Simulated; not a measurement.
# 2H-VSeTe bilayer, AA: dipole of the cell against applied field, fitted and tested on a withheld row

System: 2H-VSeTe bilayer, AA, 2 Te, 2 V and 2 Se in the cell. Cell as run: a = 3.428, b = 3.428, c = 28.379 Å, angles 90.0, 90.0, 120.0°, 6 atoms. From the study “2H-VSeTe bilayer (AA) in a perpendicular field”.

Method: plane-wave DFT, PBE-D4, built-in PAW; response to a field along the normal, atoms held. The program's warnings: xc potential rough in thin density. There is no gap over 0.03 eV, with or without the field. Spin-orbit coupling is left out, which matters for the bands of elements this heavy.

The table, with one value held back:

| applied field (V/Å) | dipole of the cell (e·Å) |
| --- | --- |
| -0.2 | -0.1750 |
| -0.1 | -0.1032 |
| 0 | ? |
| 0.1 | 0.0404 |
| 0.2 | 0.1125 |
| 0.35 | 0.2212 |

Fit the rows given and predict the dipole of the cell at applied field = 0 V/Å.

**Law.** In a weak field the induced dipole is proportional to the field, so the points should lie on a straight line whose intercept is the permanent dipole. In symbols, p = c0 + c1 F, with dipole of the cell in e·Å.

**Fit.** Least squares on 5 rows: the means are 0.07 for F and 0.01918 for the value; the sums about the means are Sxx = 0.198 and Sxy = 0.142567. So c1 = Sxy/Sxx = 0.720035 and c0 = 0.01918 − c1 × 0.07 = -0.031222.

| applied field (V/Å) | computed | fit | computed − fit |
| --- | --- | --- | --- |
| -0.2 | -0.1750 | -0.17523 | 0.00023 |
| -0.1 | -0.1032 | -0.10323 | 0.00003 |
| 0.1 | 0.0404 | 0.04078 | -0.00038 |
| 0.2 | 0.1125 | 0.11278 | -0.00028 |
| 0.35 | 0.2212 | 0.22079 | 0.00041 |

The slope, 0.72 e Å²/V, is the response of the cell; times 14.40 eV Å it is a polarisability volume α of 10.4 Å³. Over the cell's area of 10.18 Å², 4πα/A = 12.8 Å, which in a slab model is d (1 − 1/ε).

**Prediction.** At applied field = 0 V/Å the law predicts -0.03122 e·Å. The computed value is -0.0314 e·Å, 0.00018 below the prediction. The row lies between fitted rows, so this is an interpolation. The miss is smaller than the rms residual of the fit, 0.00030.

Measured cost of this study's runs, whether or not they are used above (PBE-D4, spin-polarised, VTeSe, 6 atoms, k-mesh 18×18×1, cutoff 420 eV), all on 4 threads of Arm Neoverse V1, shared host:

| run | runs | wall time |
| --- | --- | --- |
| SCF, bands and DOS | 2 | 96 s to 1.8 min each |
| SCF and bands | 4 | 78 to 92 s each |

[Hosts, paths, dates, database ids (printed as entryN), source tags and the programs' standing remarks are cut or masked in the printed files.]

[Maps of the electrostatic potential energy from the program leave out the sawtooth potential of an applied field or a dipole correction, so their vacuum need not be flat; planar profiles and work functions include it.]
